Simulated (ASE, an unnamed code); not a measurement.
# Forces and charges in random wurtzite alloy of AlN and GaN (72 atoms), part 2 of 2

Aim: energy, forces, charges and density of states of random wurtzite alloy of AlN and GaN (72 atoms) at a fixed geometry.

unnamed code; Kohn-Sham DFT, PBEsol, PAW (set soft_2), plane waves.

The cell: 32 Al, 36 N and 4 Ga. The host structure and its lattice constant were typed by rule, without a check against the phase diagram. Sampling is at Γ alone, for a cell whose shortest periodic width is 8 Å.

So far: The starting structure; Plane-wave single point.

### Step 2. Plane-wave single point (continued)

Valence density in the ac plane at fractional y = 0.000, with atoms of Al and N and Ga within 0.2 Å of it. It is the smooth field of the valence electrons, not physical close to the nuclei.

Ten steps, logarithmic in the rise over the least value, from '_' (0 e/Å³) to '@' (35 e/Å³), each cell a mean:
```
______________________________..++%%**--..__________
....__________......__________..::--::..__________..
::::..______..::----..________..::--::..________..::
==--::______..--====--..______::======::..____..::==
++==::..____::==++++--::......::==++==--..____..--==
==--::..____..--==--::........::--==--::..____..::--
......________..........................________....
____________________________________________________
____________________________________________________
______......__________........__________........____
____..........________..........________........____
______........________........__________........____
____________________________________________________
....__________......____________......____________..
::::..______..::::::..________..::--::..________..::
==--..______..--====--..______::======::..____..--==
++==::..__..::==++++--..____..::==++==--........--++
==--..______..--==--::..____..::--==--::........::==
......________........__________....................
____________________________________________________
____________________________________________________
______......__________..........................____
____..........________..........--++==::..::::....__
______........________........::##@@%%--........____
```
Columns run along a (9.4 Å), rows up along c (10.0 Å). Atoms in or near the plane, at fractional coordinates: Al at (0.00, 0.00), N at (0.00, 0.31), Al at (0.00, 0.50), N at (0.00, 0.81), Al at (0.34, 0.00), N at (0.33, 0.31), Al at (0.33, 0.50), N at (0.33, 0.81), Ga at (0.67, 0.00), N at (0.67, 0.31), Al at (0.67, 0.50), N at (0.67, 0.81).

Mean Löwdin charges: Al +1.09, Ga +0.75, N -0.99 e (they miss 0.69 % of the electrons, so they add up to more than the cell's charge). The charge on N changes by +0.066 e for each Ga neighbour that takes the place of another kind, on average. The largest share in the top eV of filled states is N p (92 % of the projected weight), and in the lowest eV of empty states Al p (41 % of the projected weight).

### Step 3. Distances and neighbours

Bonds and neighbours are counted at the geometry of the runs.

Density 3.60 g/cm³, 10.55 Å³ an atom.

Pair distribution functions g(r), in bins of 0.2 Å:

```csv
r (Å),total,N-N,N-Al,N-Ga,Al-Al,Al-Ga,Ga-Ga
1.80,2.37,0.00,4.58,5.95,0.00,0.00,0.00
2.00,2.29,0.00,4.74,3.37,0.00,0.00,0.00
2.20,0.00,0.00,0.00,0.00,0.00,0.00,0.00
2.40,0.00,0.00,0.00,0.00,0.00,0.00,0.00
2.60,0.00,0.00,0.00,0.00,0.00,0.00,0.00
2.80,0.00,0.00,0.00,0.00,0.00,0.00,0.00
3.00,2.77,4.96,0.47,0.44,5.35,4.79,4.00
3.20,2.90,5.50,0.40,0.42,5.11,6.05,3.87
3.40,0.00,0.00,0.00,0.00,0.00,0.00,0.00
3.60,2.63,0.00,5.20,5.70,0.00,0.00,0.00
3.80,0.20,0.00,0.45,0.00,0.00,0.00,0.00
4.00,0.00,0.00,0.00,0.00,0.00,0.00,0.00
4.20,0.00,0.00,0.00,0.00,0.00,0.00,0.00
4.40,2.62,2.62,2.60,2.59,2.61,2.69,1.93
4.60,0.00,0.00,0.00,0.00,0.00,0.00,0.00
4.80,1.65,0.00,3.29,3.29,0.00,0.00,0.00
5.00,0.33,0.67,0.00,0.00,0.66,0.76,0.00
5.20,0.01,0.00,0.00,0.00,0.04,0.00,0.00
5.40,2.59,5.20,0.00,0.00,5.12,5.53,2.62
5.60,0.33,0.00,0.64,0.79,0.00,0.00,0.00
5.80,1.87,1.48,2.22,2.08,1.63,1.30,3.31
6.00,0.78,1.42,0.18,0.18,1.29,1.41,1.07
6.20,1.28,1.27,1.30,1.29,1.23,1.45,0.00
6.40,0.61,0.02,1.19,1.21,0.04,0.00,0.00
6.60,1.45,0.00,2.90,2.88,0.00,0.00,0.00
6.80,0.08,0.02,0.12,0.14,0.04,0.10,0.00
7.00,1.59,2.06,1.13,1.12,2.03,2.05,1.57
7.20,0.26,0.00,0.51,0.48,0.04,0.00,0.00
```

Bonds by pair of elements; cutoffs follow the first minimum of g(r), held within bounds set by covalent radii, and pairs that aren't listed don't count as bonded:

| pair A-B | cutoff (Å) | bonds | mean length (Å) | spread (Å) | shortest (Å) | B about A | A about B |
| --- | --- | --- | --- | --- | --- | --- | --- |
| N-Al | 2.33 | 128 | 1.90 | 0.026 | 1.82 | 3.56 | 4 |
| N-Ga | 2.33 | 16 | 1.90 | 0.024 | 1.86 | 0.444 | 4 |

How many atoms have how many bonded neighbours:

```csv
element,mean,4
Al,4,32
Ga,4,4
N,4,36
```

Bond angles (no mean is given where the spread exceeds 20°):

| angle | count | mean (°) | spread (°) |
| --- | --- | --- | --- |
| N-Al-N | 192 | 109 | 1.7 |
| Al-N-Al | 170 | 109 | 1.7 |
| Al-N-Ga | 44 | 110 | 1.6 |
| N-Ga-N | 24 | 110 | 1.4 |
| Ga-N-Ga | 2 | 109 | 0.1 |

Rings of the network by King's shortest-path rule, up to 12 atoms, one path for each pair of neighbours; H, halogens, alkali and alkaline-earth atoms are left out, and the last column divides by all other atoms, bonded or not:

| ring size (atoms) | rings | per network atom |
| --- | --- | --- |
| 6 | 142 | 1.97 |

With the cutoffs above, all Al atoms have 4, all Ga atoms have 4 and all N atoms have 4 bonded neighbours. The N-Al-N angle averages 109° with a spread of 1.7°. All rings counted have 6 atoms.

The surroundings of Al23, picked at random, nearest first, numbered as they follow in the input and with coordinates relative to it.

```csv
atom,x,y,z,distance (Å),bonds,Löwdin charge (e),Fx,Fy,Fz (eV/Å)
Al23,0.00,0.00,0.00,0.00,4,1.10,-0.67,0.23,0.38
N32,1.52,0.89,0.62,1.87,4,-0.96,-0.15,0.68,0.06
N24,-0.03,-1.78,0.57,1.87,4,-1.02,-0.28,-0.74,0.18
N22,-0.02,-0.01,-1.88,1.88,4,-1.02,-0.13,0.01,-0.59
N8,-1.58,0.93,0.59,1.93,4,-1.01,-0.18,-0.50,0.04
Al29,1.55,0.87,-2.47,3.04,4,1.09,-0.46,0.02,-0.43
Al21,-0.07,-1.83,-2.47,3.07,4,1.10,1.09,0.65,-0.47
Al17,-0.05,-1.83,2.48,3.08,4,1.08,0.11,0.47,0.34
N18,-0.02,-0.02,3.09,3.09,4,-1.01,0.02,0.21,0.32
Al5,-1.58,0.90,-2.50,3.09,4,1.09,-0.08,-0.04,0.19
```

The column of bonds counts only the pairs N-Al within 2.33 Å, N-Ga within 2.33 Å; other neighbours, such as metal atoms beside each other in a compound, aren't counted, and periodic images can show an atom twice.

### Step 4. Outcome

- free energy per atom: -631.6260 eV/atom
- density: 3.599 g/cm³
- pressure: 0.7842 GPa
- r.m.s. force component: 0.5158 eV/Å
- gap (highest filled to lowest empty level): 3.758 eV
- wall time of the 1 DFT run: 4.4 s

**Reading.** The highest filled and lowest empty levels differ by 3.76 eV at Γ alone; the mesh holds the band edges only if they fold onto it, so the gap at this level can be narrower or closed, while semilocal functionals tend to narrow gaps against experiment. With the cutoffs above, all Al atoms have 4, all Ga atoms have 4 and all N atoms have 4 bonded neighbours.

**Limits.** The geometry was built by rule, was displaced at random and isn't relaxed at this level: its force components are 0.52 eV/Å r.m.s.

Measured cost of this study's runs, whether or not they are used above (Al8GaN9, 72 atoms), on shared hosts:

| program | run | level | k-mesh | cutoff | hardware | wall time |
| --- | --- | --- | --- | --- | --- | --- |
| ASE | building the cell | – | – | – | 1 thread of Intel Xeon at 2.80GHz (Skylake/Cascade Lake) | 2 s |
| unnamed code | SCF and DOS | PBEsol | 1×1×1 | 420 eV | 8 threads of Arm Neoverse V2 | 4.4 s |

[Logs are printed without paths, hosts, clocks, repeated set-up lines and the standing remarks that a program may print on its own settings, such as how far it seeks lower states.]

[Hosts, paths, dates, database ids (printed as entryN), source tags and the programs' standing remarks are cut or masked in the printed files.]
